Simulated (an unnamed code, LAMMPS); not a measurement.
# Amorphous 47In2O3-53ZnO (mol %) (65 atoms): from LDA to hybrid functionals, part 2 of 4

Aim: see how levels and forces of amorphous 47In2O3-53ZnO (mol %) (65 atoms) change from semilocal to hybrid functionals, and at what cost.

unnamed code; Kohn-Sham DFT, PBE, PAW (set soft_2), plane waves.

The cell: 18 In, 10 Zn and 37 O. The quench rate of 1000 K/ps is orders of magnitude faster than experiment. The starting topology of bonds comes from the classical model. Sampling is at Γ alone, for a cell whose shortest periodic width is 10 Å.

So far. Step 3 (Plane-wave single point): The r.m.s. force component of 0.30 eV/Å and the pressure of 0.77 GPa set the scale for the differences below.

### Step 4. Functional HSE06

HSE06 mixes in a quarter of exact exchange at short range, which counters self-interaction, at a higher cost.

This step: Kohn-Sham DFT, HSE06, PAW (set soft_2), plane waves (unnamed code).

input.yaml

```yaml
crystal:
  lattice:
    - [9.56425, 0.0, 0.0]
    - [0.0, 9.56425, 0.0]
    - [0.0, 0.0, 9.56425]
  atoms:
    [... the 65 atom lines of step 3 ...]
kpoints:
  mp_grid: { grid: [1, 1, 1] }
hamiltonian:
  xc: hse06
scf:
  occupations: { method: fermi_dirac, width: 0.025 }
output:
  forces: true
  stress: true
  populations: true
  dos:
    method: { smearing: { sigma: 0.08 } }
    de: 0.1
    projected: { site_lists: { In: [In], O: [O], Zn: [Zn] } }
  eigenvalues: true
```

Run with:

```sh
$ dft run input.yaml --threads 4 --pin off --max-ram 8192MiB --backend cpu --events-out ev --progress --plain --runs-dir out
```

The program printed:

```text
Warning: output.stress: scf.convergence.dr2_threshold = 1e-7 eV (the SCF's general default) is looser than the 1.6e-9 eV advised for a printed stress (1e-10 eV for each atom of the cell: 65, of which 16 are counted). What an SCF threshold leaves in a stress goes as its square root, and in the free energy as the threshold itself, and one threshold admits the most on a small cell: [...]
Warning: output.stress: scf.exx.energy_threshold = 1e-6 eV is looser than the 1.6e-7 eV advised for a stress under a hybrid functional (1e-8 eV for each atom of the cell: 65, of which 16 are counted). Every SCF of the exchange loop can meet its threshold on dr2 while the loop round them stops early: [...]
exact exchange: scf.exx.singularity resolves to wigner_seitz, which cuts the screened interaction at the faces of the exchange supercell's Wigner-Seitz cell, so that each pair interacts once, at the shortest of its separations (the periodic images that this leaves out come, [...]
[...]
Crystal: 65 atoms, lattice volume = 874.889 Å³
Basis set: ecut = 420 eV, 17071 PW (Γ), exchange–correlation on 128×128×128 points (8 copies of the dense FFT grid, shifted against one another)
Bands: 353, of which v1, the nominal top of the filled ones, is band 288 counted from 1 (287 counted from 0)
Symmetry: 1 space group operations
[...]
k-points: 1
[...]
SCF iter   1: F=—  HF=-154939.632931 eV  |F-HF|=—  |Δ(HF+E_count)|=         —  Δρ=4.09e-3  dr2=1.39e-1  ethr=1.77e-3  ⟨swp⟩=17.0  Hψ=1842  notcnv=0
[...]
SCF iter  10: F=—  HF=-154939.666061 eV  |F-HF|=—  |Δ(HF+E_count)|=   9.75e-7  Δρ=2.39e-5  dr2=3.29e-6  ethr=5.20e-9  ⟨swp⟩=3.0  Hψ=645  notcnv=0  defer=1
SCF iter  11: F=-154939.666061 eV  HF=-154939.666062 eV  |F-HF|=1.48e-6  |Δ(HF+E_count)|=   7.00e-7  Δρ=1.61e-5  dr2=2.29e-6  ethr=5.72e-10  ⟨swp⟩=4.0  Hψ=721  notcnv=0  defer=1
SCF 1 stopped early in 11 iterations: F = -154939.666061 eV  dr2 = 2.29e-6
[...]
the semilocal start has a gap of 0.164 eV: under exact exchange another state, often on complex orbitals, can lie lower than the one that it leads to. A single point with scf.lower_state_search: full and scf.eigensolver.gamma_real: false can look for it
[...]
Exchange kernel: α = 0.2500, screened, ω = 0.2079 Å⁻¹, Wigner–Seitz truncation, v(0) = 883.2515 eV·Å³, q-mesh 1×1×1, nearest image of the exchange supercell L = 9.56 Å, pair-density grid 48×48×48, without the augmentation charges, whose exchange is taken in its separable form (sized by the pseudopotential files, [...]
Frozen-core exchange: fock
SCF iter   1: F=—  HF=-155002.448379 eV  |F-HF|=—  |Δ(HF+E_count)|=         —  Δρ=1.68e-2  dr2=1.63e0  ethr=3.98e-9  ⟨swp⟩=20.0  Hψ=2852  notcnv=2
[...]
SCF iter   5: F=—  HF=-155002.269067 eV  |F-HF|=—  |Δ(HF+E_count)|=   9.11e-3  Δρ=4.19e-4  dr2=1.08e-3  ethr=3.98e-9  ⟨swp⟩=6.0  Hψ=1696  notcnv=0
SCF iter   6: F=-155002.268626 eV  HF=-155002.268683 eV  |F-HF|=5.65e-5  |Δ(HF+E_count)|=   3.84e-4  Δρ=9.33e-5  dr2=7.10e-5  ethr=3.98e-9  ⟨swp⟩=6.0  Hψ=1304  notcnv=0  defer=2
SCF 2 stopped early in 6 iterations: F = -155002.268626 eV  dr2 = 7.10e-5
  Residual-converged pass: ⟨swp⟩=3.0  Hψ=929  notcnv=0  max |occ|·‖R‖ = 5.0e-6 eV (tolerance 6.7e-6 eV)  dr2=7.11e-5  dr2_onsite=8.77e-6  max |Δocc| = 4.2e-20
[...]
hybrid outer 1: dexx = +4.087e-1 eV, tail = 8.62e-4 eV
[...]
Frozen-core exchange: fock
SCF iter   1: F=—  HF=-155002.254987 eV  |F-HF|=—  |Δ(HF+E_count)|=         —  Δρ=1.15e-4  dr2=8.45e-5  ethr=7.49e-7  ⟨swp⟩=13.0  Hψ=799  notcnv=0
[...]
SCF iter   5: F=—  HF=-155002.255011 eV  |F-HF|=—  |Δ(HF+E_count)|=   9.42e-8  Δρ=2.82e-6  dr2=5.29e-8  ethr=8.44e-11  ⟨swp⟩=7.0  Hψ=826  notcnv=0  defer=6
SCF iter   6: F=-155002.255011 eV  HF=-155002.255011 eV  |F-HF|=3.67e-9  |Δ(HF+E_count)|=   2.79e-9  Δρ=8.56e-7  dr2=5.18e-9  ethr=8.80e-12  ⟨swp⟩=7.0  Hψ=980  notcnv=0  defer=6
SCF 3 converged in 6 iterations: F = -155002.255011 eV  dr2 = 5.18e-9
[...]
hybrid outer 2: dexx = +2.170e-5 eV, tail = 1.55e-7 eV, Δε = 4.63e-3 eV (about 7.67e-5 eV left of the loop's levels), ΔF = 1.15e-2 eV/Å (tail 1.57e-3)
[...]
Frozen-core exchange: fock
SCF iter   1: F=—  HF=-155002.255009 eV  |F-HF|=—  |Δ(HF+E_count)|=         —  Δρ=1.64e-6  dr2=1.81e-8  ethr=1.35e-10  ⟨swp⟩=20.0  Hψ=983  notcnv=4
[...]
SCF iter   2: F=-155002.255009 eV  HF=-155002.255009 eV  |F-HF|=3.14e-9  |Δ(HF+E_count)|=   2.21e-9  Δρ=9.91e-7  dr2=4.22e-9  ethr=3.03e-12  ⟨swp⟩=6.0  Hψ=958  notcnv=0  defer=4
SCF 4 converged in 2 iterations: F = -155002.255009 eV  dr2 = 4.22e-9
[...]
hybrid SCF converged: 3 outer / 14 inner (+11 warm-up), last move |dexx| = 4.85e-9 eV, tail = 9.96e-9 eV
Stability not checked: this state was not tested for a lower state beside it, because the functional holds exact exchange (a hybrid, or Hartree-Fock), whose exchange loop this test does not read (fock_operator; see scf.lower_state_search)
Free energy (F): -155002.255009 eV
Frozen-core exchange: fock
[...]
Internal energy: -155002.255009 eV  (E = F + TS)
E sigma→0 (E₀):  -155002.255009 eV
Fermi energy:    7.563043 eV
[...]
Σ components = -155002.255009   (vs F -155002.255009, Δ=0.00e0)
--- Forces (eV/Å), atoms counted from 1 ---
  atom   1  In     0.05477063    -0.00298381    -0.01286046
  atom   2  In    -0.59439756     0.03892101     0.82688201
  atom   3  In     0.65141223     0.60922837     0.15220328
  atom   4  In    -0.37358769    -0.04491797    -0.60958571
[...]
atom  65  O      0.29385848     0.37523906    -0.15848761
  max |Σ_I F_I| component: 1.59e-4 eV/Å
--- Stress (GPa, compression-positive) ---
       -5.855593      -0.548552       0.188229
       -0.548552      -5.204466       0.789104
        0.188229       0.789104      -5.272274
  P = ⅓ Tr σ = -5.4441 GPa (-54.441 kbar)
--- Band table (eV) ---
[...]
--- Löwdin populations: 65 sites ---
  site symbol       q [e]
     0     In     11.8263
     1     In     11.7997
     2     In     11.8283
[...]
64      O      6.9874
  spilling = 0.005173 (of n_electrons = 576.000000)
```

Wall time 2.7 min (4 threads of Intel Xeon Platinum 8375C at 2.90GHz (Ice Lake), shared host); peak memory 3 GiB.

The program notes that the gap was narrow in the semilocal warm-up, the exchange threshold is loose for the stress and the SCF threshold is loose for the stress.

Forces differ from the reference by 114 meV/Å r.m.s., 38 % of their size; the pressure by -6.2 GPa and the gap by +1.3 eV. It took 2.7 min and 25 cycles; the reference's time can't be set against it, since the two runs asked for unlike analyses.

Numbers from this run:

```yaml
free_energy: -155002.2550 eV
free_energy_per_atom: -2384.6501 eV/atom
scf_cycles: 25
pressure: -5.444 GPa
r_m_s_force_component: 0.3002 eV/Å
longest_force: 1.019 eV/Å
fermi_energy: 7.563 eV
spacing_of_highest_filled_and_lowest_empty_level: 1.486 eV
spilling_of_the_projection: 0.005173
```

Length of the force by element and coordination:

```csv
element,coordination,atoms,mean length of the force (eV/Å),spread,least,most
In,all,18,0.588,0.244,0.0563,1.02
In,5,12,0.588,0.238,0.0563,0.931
In,6,6,0.587,0.254,0.256,1.02
O,all,37,0.428,0.183,0.0554,0.829
O,3,9,0.377,0.247,0.0554,0.829
O,4,25,0.435,0.152,0.128,0.763
O,5,3,0.519,0.141,0.324,0.651
Zn,all,10,0.419,0.228,0.0771,0.776
Zn,4,5,0.538,0.201,0.192,0.776
Zn,5,4,0.355,0.170,0.196,0.635
Zn,6,1,0.0771,0,0.0771,0.0771
```

Löwdin charges by element and coordination (they lack the spilled electrons, 0.046 e an atom on average):

```csv
element,coordination,atoms,mean charge (e),spread,least,most
In,all,18,1.20,0.0489,1.09,1.27
In,5,12,1.21,0.0413,1.14,1.27
In,6,6,1.17,0.0543,1.09,1.24
O,all,37,-0.914,0.074,-1.09,-0.796
O,3,9,-0.874,0.064,-0.965,-0.803
O,4,25,-0.921,0.0731,-1.09,-0.796
O,5,3,-0.981,0.0332,-1.01,-0.934
Zn,all,10,1.52,0.0133,1.51,1.55
Zn,4,5,1.52,0.0107,1.51,1.54
Zn,5,4,1.53,0.0124,1.51,1.55
Zn,6,1,1.54,0,1.54,1.54
```

Density of states as counts of states in windows of 1 eV (from the Fermi level), total and the larger projections:

```csv
from (eV),to (eV),total,O p,Zn d,In d
-18,-16,0.0,0.0,0.0,0.0
-16,-15,79.4,1.4,0.0,77.1
-15,-14,91.1,1.3,0.1,86.2
-14,-13,9.4,0.2,0.0,7.9
-13,-9,0.0,0.0,0.0,0.0
-9,-8,6.6,1.3,4.7,0.0
-8,-7,74.3,8.2,63.2,0.2
-7,-6,38.2,11.2,21.4,0.2
-6,-5,29.3,18.2,3.6,0.3
-5,-4,33.4,24.5,1.9,0.4
-4,-3,38.2,31.7,1.4,0.5
-3,-2,54.5,48.7,1.6,0.7
-2,-1,42.5,39.1,1.3,0.6
-1,0,5.0,4.7,0.1,0.0
0,1,2.0,0.1,0.0,0.0
1,3,0.0,0.0,0.0,0.0
3,4,5.2,1.5,0.0,0.0
4,5,10.7,2.7,0.0,0.0
```

The curve was stored every 0.10 eV, coarse against its broadening of 0.08 eV, so these counts are rough.

Between -21 and -18 eV lie 74 more states.

The levels nearest the highest filled one (over half full), pooled over k-points and spins:

```csv
level less the highest filled one (eV),occupation
-0.474,2
-0.430,2
-0.336,2
-0.204,2
-0.128,2
0,2
1.49,0
4.45,0
4.55,0
4.79,0
4.87,0
4.89,0
```

### Step 5. Functional r2SCAN (500 eV)

The meta-GGA r2SCAN uses the kinetic energy density as well as the density and its gradient. Besides, the cutoff goes from 420 to 500 eV.

This step: Kohn-Sham DFT, r2SCAN, PAW (set soft_2), plane waves (unnamed code).

Edit input.yaml of step 4 so:

```diff
@@ -10,3 +10,3 @@
 hamiltonian:
-  xc: hse06
+  xc: r2scan
 scf:
```

The program printed:

```text
[...]
Crystal: 65 atoms, lattice volume = 874.889 Å³
Basis set: ecut = 500 eV, 22143 PW (Γ), exchange–correlation on 288×288×288 points (64 copies of the dense FFT grid, shifted against one another)
Bands: 353, of which v1, the nominal top of the filled ones, is band 288 counted from 1 (287 counted from 0)
Symmetry: 1 space group operations
[...]
k-points: 1
[...]
SCF iter   1: F=—  HF=-155310.607987 eV  |F-HF|=—  |Δ(HF+E_count)|=         —  Δρ=1.51e-2  dr2=1.40e0  dr2_τ=1.91e0  ethr=1.77e-3  ⟨swp⟩=6.0  Hψ=1374  notcnv=0  defer=2
[...]
SCF iter  10: F=—  HF=-155311.230149 eV  |F-HF|=—  |Δ(HF+E_count)|=   2.39e-7  Δρ=7.62e-6  dr2=3.89e-7  dr2_τ=5.13e-8  ethr=3.16e-10  ⟨swp⟩=2.0  Hψ=583  notcnv=0  defer=58
SCF iter  11: F=-155311.230149 eV  HF=-155311.230149 eV  |F-HF|=1.50e-8  |Δ(HF+E_count)|=   6.64e-8  Δρ=1.77e-6  dr2=3.03e-8  dr2_τ=1.82e-9  ethr=1.74e-11  ⟨swp⟩=11.0  Hψ=1740  notcnv=0
SCF 1 converged in 11 iterations: F = -155311.230149 eV  dr2 = 3.03e-8
[...]
SCF converged after 11 iterations
Free energy (F): -155311.230149 eV
[...]
Internal energy: -155311.230048 eV  (E = F + TS)
E sigma→0 (E₀):  -155311.230099 eV
Entropy (-TS):   -0.000102 eV (-0.002 meV/atom)
Fermi energy:    7.838343 eV
[...]
Σ components = -155311.230149   (vs F -155311.230149, Δ=0.00e0)
--- Forces (eV/Å), atoms counted from 1 ---
  atom   1  In     0.01524892    -0.09212113     0.00589842
  atom   2  In    -0.61278279     0.01425923     0.79855677
  atom   3  In     0.57669394     0.50672610     0.06011302
  atom   4  In    -0.33664883     0.01665311    -0.58945781
[...]
atom  65  O      0.38570332     0.44877147    -0.04709010
  max |Σ_I F_I| component: 5.02e-5 eV/Å
--- Stress (GPa, compression-positive) ---
       -5.594119      -0.528498       0.168117
       -0.528498      -4.786129       0.736560
        0.168116       0.736560      -5.083164
  P = ⅓ Tr σ = -5.1545 GPa (-51.545 kbar)
--- Band table (eV) ---
[...]
--- Löwdin populations: 65 sites ---
  site symbol       q [e]
     0     In     11.8412
     1     In     11.8169
     2     In     11.8448
[...]
64      O      6.9737
  spilling = 0.005077 (of n_electrons = 576.000000)
```

Elapsed: 24 s, on 4 threads; peak memory 2.6 GiB.

Forces differ from the reference by 70 meV/Å r.m.s., 23 % of their size; the pressure by -5.9 GPa and the gap by +0.30 eV. It took 24 s and 11 cycles; the reference's time can't be set against it, since the two runs asked for unlike analyses.

### Step 6. Functional LDA

LDA has no gradient correction and tends to overbind.

This step: Kohn-Sham DFT, LDA, PAW (set soft_2), plane waves (unnamed code).

Edit input.yaml of step 5 so:

```diff
@@ -10,3 +10,3 @@
 hamiltonian:
-  xc: r2scan
+  xc: lda
 scf:
```

The program printed:

```text
[...]
Crystal: 65 atoms, lattice volume = 874.889 Å³
Basis set: ecut = 420 eV, 17071 PW (Γ)
Bands: 353, of which v1, the nominal top of the filled ones, is band 288 counted from 1 (287 counted from 0)
Symmetry: 1 space group operations
[...]
k-points: 1
[...]
SCF iter   1: F=—  HF=-151230.801210 eV  |F-HF|=—  |Δ(HF+E_count)|=         —  Δρ=3.36e-2  dr2=1.26e1  ethr=1.77e-3  ⟨swp⟩=6.0  Hψ=1493  notcnv=0  defer=10
[...]
SCF iter  15: F=—  HF=-151229.758727 eV  |F-HF|=—  |Δ(HF+E_count)|=   4.19e-7  Δρ=2.95e-6  dr2=1.13e-7  ethr=1.10e-9  ⟨swp⟩=2.0  Hψ=313  notcnv=0  defer=58
SCF iter  16: F=-151229.758727 eV  HF=-151229.758727 eV  |F-HF|=5.23e-8  |Δ(HF+E_count)|=   6.20e-9  Δρ=2.31e-6  dr2=6.69e-8  ethr=1.74e-11  ⟨swp⟩=11.0  Hψ=1587  notcnv=0
SCF 1 converged in 16 iterations: F = -151229.758727 eV  dr2 = 6.69e-8
[...]
SCF converged after 16 iterations
Free energy (F): -151229.758727 eV
[...]
Internal energy: -151229.729549 eV  (E = F + TS)
E sigma→0 (E₀):  -151229.744138 eV
Entropy (-TS):   -0.029178 eV (-0.449 meV/atom)
Fermi energy:    7.387483 eV
[...]
Σ components = -151229.758727   (vs F -151229.758727, Δ=0.00e0)
--- Forces (eV/Å), atoms counted from 1 ---
  atom   1  In     0.10800569    -0.08568841    -0.01022300
  atom   2  In    -0.52325256    -0.03808025     0.70501558
  atom   3  In     0.54592270     0.29663585     0.00595389
  atom   4  In    -0.34533784     0.06681946    -0.55566783
[...]
atom  65  O      0.50409839     0.41434739    -0.06258680
  max |Σ_I F_I| component: 1.26e-4 eV/Å
--- Stress (GPa, compression-positive) ---
       -9.825326      -0.631610       0.093811
       -0.631610      -8.985953       0.927564
        0.093811       0.927564      -9.365004
  P = ⅓ Tr σ = -9.3921 GPa (-93.921 kbar)
--- Band table (eV) ---
[...]
--- Löwdin populations: 65 sites ---
  site symbol       q [e]
     0     In     11.9851
     1     In     11.9659
     2     In     11.9859
[...]
64      O      6.8938
  spilling = 0.005099 (of n_electrons = 576.000000)
```

Wall time 9.4 s (4 threads); peak memory 1.3 GiB; 33 s of CPU time.

Forces differ from the reference by 118 meV/Å r.m.s., 39 % of their size; the pressure by -10 GPa and the gap by -0.037 eV.

### Step 7. Functional PBE0

PBE0 mixes in a quarter of exact exchange at all ranges.

This step: Kohn-Sham DFT, PBE0, PAW (set soft_2), plane waves (unnamed code).

Edit input.yaml of step 6 so:

```diff
@@ -10,3 +10,3 @@
 hamiltonian:
-  xc: lda
+  xc: pbe0
 scf:
```

The program printed:

```text
[...]
Crystal: 65 atoms, lattice volume = 874.889 Å³
Basis set: ecut = 420 eV, 17071 PW (Γ), exchange–correlation on 128×128×128 points (8 copies of the dense FFT grid, shifted against one another)
Bands: 353, of which v1, the nominal top of the filled ones, is band 288 counted from 1 (287 counted from 0)
Symmetry: 1 space group operations
[...]
k-points: 1
[...]
SCF iter   1: F=—  HF=-154939.628076 eV  |F-HF|=—  |Δ(HF+E_count)|=         —  Δρ=4.09e-3  dr2=1.40e-1  ethr=1.77e-3  ⟨swp⟩=17.0  Hψ=1842  notcnv=0
[...]
SCF iter  10: F=—  HF=-154939.661242 eV  |F-HF|=—  |Δ(HF+E_count)|=   5.03e-7  Δρ=4.08e-5  dr2=1.89e-5  ethr=5.57e-9  ⟨swp⟩=4.0  Hψ=653  notcnv=0  defer=1
SCF iter  11: F=-154939.661240 eV  HF=-154939.661242 eV  |F-HF|=1.58e-6  |Δ(HF+E_count)|=   2.26e-7  Δρ=1.57e-5  dr2=2.37e-6  ethr=3.28e-9  ⟨swp⟩=3.0  Hψ=644  notcnv=0
SCF 1 stopped early in 11 iterations: F = -154939.661240 eV  dr2 = 2.37e-6
[...]
Frozen-core exchange: fock
SCF iter   1: F=—  HF=-154993.710411 eV  |F-HF|=—  |Δ(HF+E_count)|=         —  Δρ=1.55e-2  dr2=1.48e0  ethr=4.12e-9  ⟨swp⟩=20.0  Hψ=2823  notcnv=3
[...]
SCF iter  11: F=-154993.725767 eV  HF=-154993.725823 eV  |F-HF|=5.59e-5  |Δ(HF+E_count)|=   1.30e-3  Δρ=1.22e-4  dr2=1.31e-4  ethr=1.51e-9  ⟨swp⟩=7.0  Hψ=1326  notcnv=0  defer=3
SCF 2 stopped early in 11 iterations: F = -154993.725767 eV  dr2 = 1.31e-4
[...]
hybrid outer 1: dexx = +5.888e-1 eV, tail = 9.95e-4 eV
Frozen-core exchange: fock
SCF iter   1: F=—  HF=-154993.702470 eV  |F-HF|=—  |Δ(HF+E_count)|=         —  Δρ=1.61e-4  dr2=1.03e-3  ethr=8.64e-7  ⟨swp⟩=14.0  Hψ=814  notcnv=0
[...]
SCF iter   7: F=—  HF=-154993.712981 eV  |F-HF|=—  |Δ(HF+E_count)|=   1.50e-8  Δρ=1.33e-6  dr2=1.49e-8  ethr=1.54e-11  ⟨swp⟩=6.0  Hψ=1025  notcnv=0  defer=6
SCF iter   8: F=-154993.712981 eV  HF=-154993.712981 eV  |F-HF|=5.24e-10  |Δ(HF+E_count)|=   4.77e-9  Δρ=3.38e-7  dr2=6.66e-10  ethr=2.46e-12  ⟨swp⟩=4.0  Hψ=733  notcnv=0  defer=8
SCF 3 converged in 8 iterations: F = -154993.712981 eV  dr2 = 6.66e-10
[...]
Frozen-core exchange: fock
SCF iter   1: F=—  HF=-154993.712980 eV  |F-HF|=—  |Δ(HF+E_count)|=         —  Δρ=1.70e-6  dr2=1.26e-8  ethr=1.71e-10  ⟨swp⟩=20.0  Hψ=969  notcnv=3
[...]
SCF iter   3: F=-154993.712980 eV  HF=-154993.712980 eV  |F-HF|=3.49e-10  |Δ(HF+E_count)|=  1.75e-10  Δρ=3.87e-7  dr2=5.64e-10  ethr=1.47e-12 (applied; sched 1.00e-12)  ⟨swp⟩=6.0  Hψ=654  notcnv=0
SCF 4 converged in 3 iterations: F = -154993.712980 eV  dr2 = 5.64e-10
[...]
Free energy (F): -154993.712980 eV
Frozen-core exchange: fock
[...]
Internal energy: -154993.712980 eV  (E = F + TS)
E sigma→0 (E₀):  -154993.712980 eV
Fermi energy:    7.524480 eV
[...]
Σ components = -154993.712980   (vs F -154993.712980, Δ=-2.91e-11)
--- Forces (eV/Å), atoms counted from 1 ---
  atom   1  In     0.05587928    -0.00583529    -0.01013167
  atom   2  In    -0.60086117     0.03942703     0.82950506
  atom   3  In     0.65546012     0.60912838     0.15385042
  atom   4  In    -0.37670615    -0.04578114    -0.61336596
[...]
atom  65  O      0.29893847     0.37861432    -0.15974536
  max |Σ_I F_I| component: 1.90e-4 eV/Å
--- Stress (GPa, compression-positive) ---
       -6.019555      -0.551774       0.186988
       -0.551774      -5.357633       0.792666
        0.186988       0.792666      -5.431806
  P = ⅓ Tr σ = -5.6030 GPa (-56.030 kbar)
--- Band table (eV) ---
[...]
--- Löwdin populations: 65 sites ---
  site symbol       q [e]
     0     In     11.8262
     1     In     11.7996
     2     In     11.8284
[...]
64      O      6.9874
  spilling = 0.005176 (of n_electrons = 576.000000)
```

It took 3 min on 4 threads; peak memory 3 GiB; 11 min of CPU time.

Forces differ from the reference by 114 meV/Å r.m.s., 38 % of their size; the pressure by -6.4 GPa and the gap by +2.1 eV. It took 3 min and 33 cycles; the reference's time can't be set against it, since the two runs asked for unlike analyses.

(Continued in part 3 of 4.)

[Logs are printed without paths, hosts, clocks, repeated set-up lines and the standing remarks that a program may print on its own settings, such as how far it seeks lower states.]

[Hosts, paths, dates, database ids (printed as entryN), source tags and the programs' standing remarks are cut or masked in the printed files.]
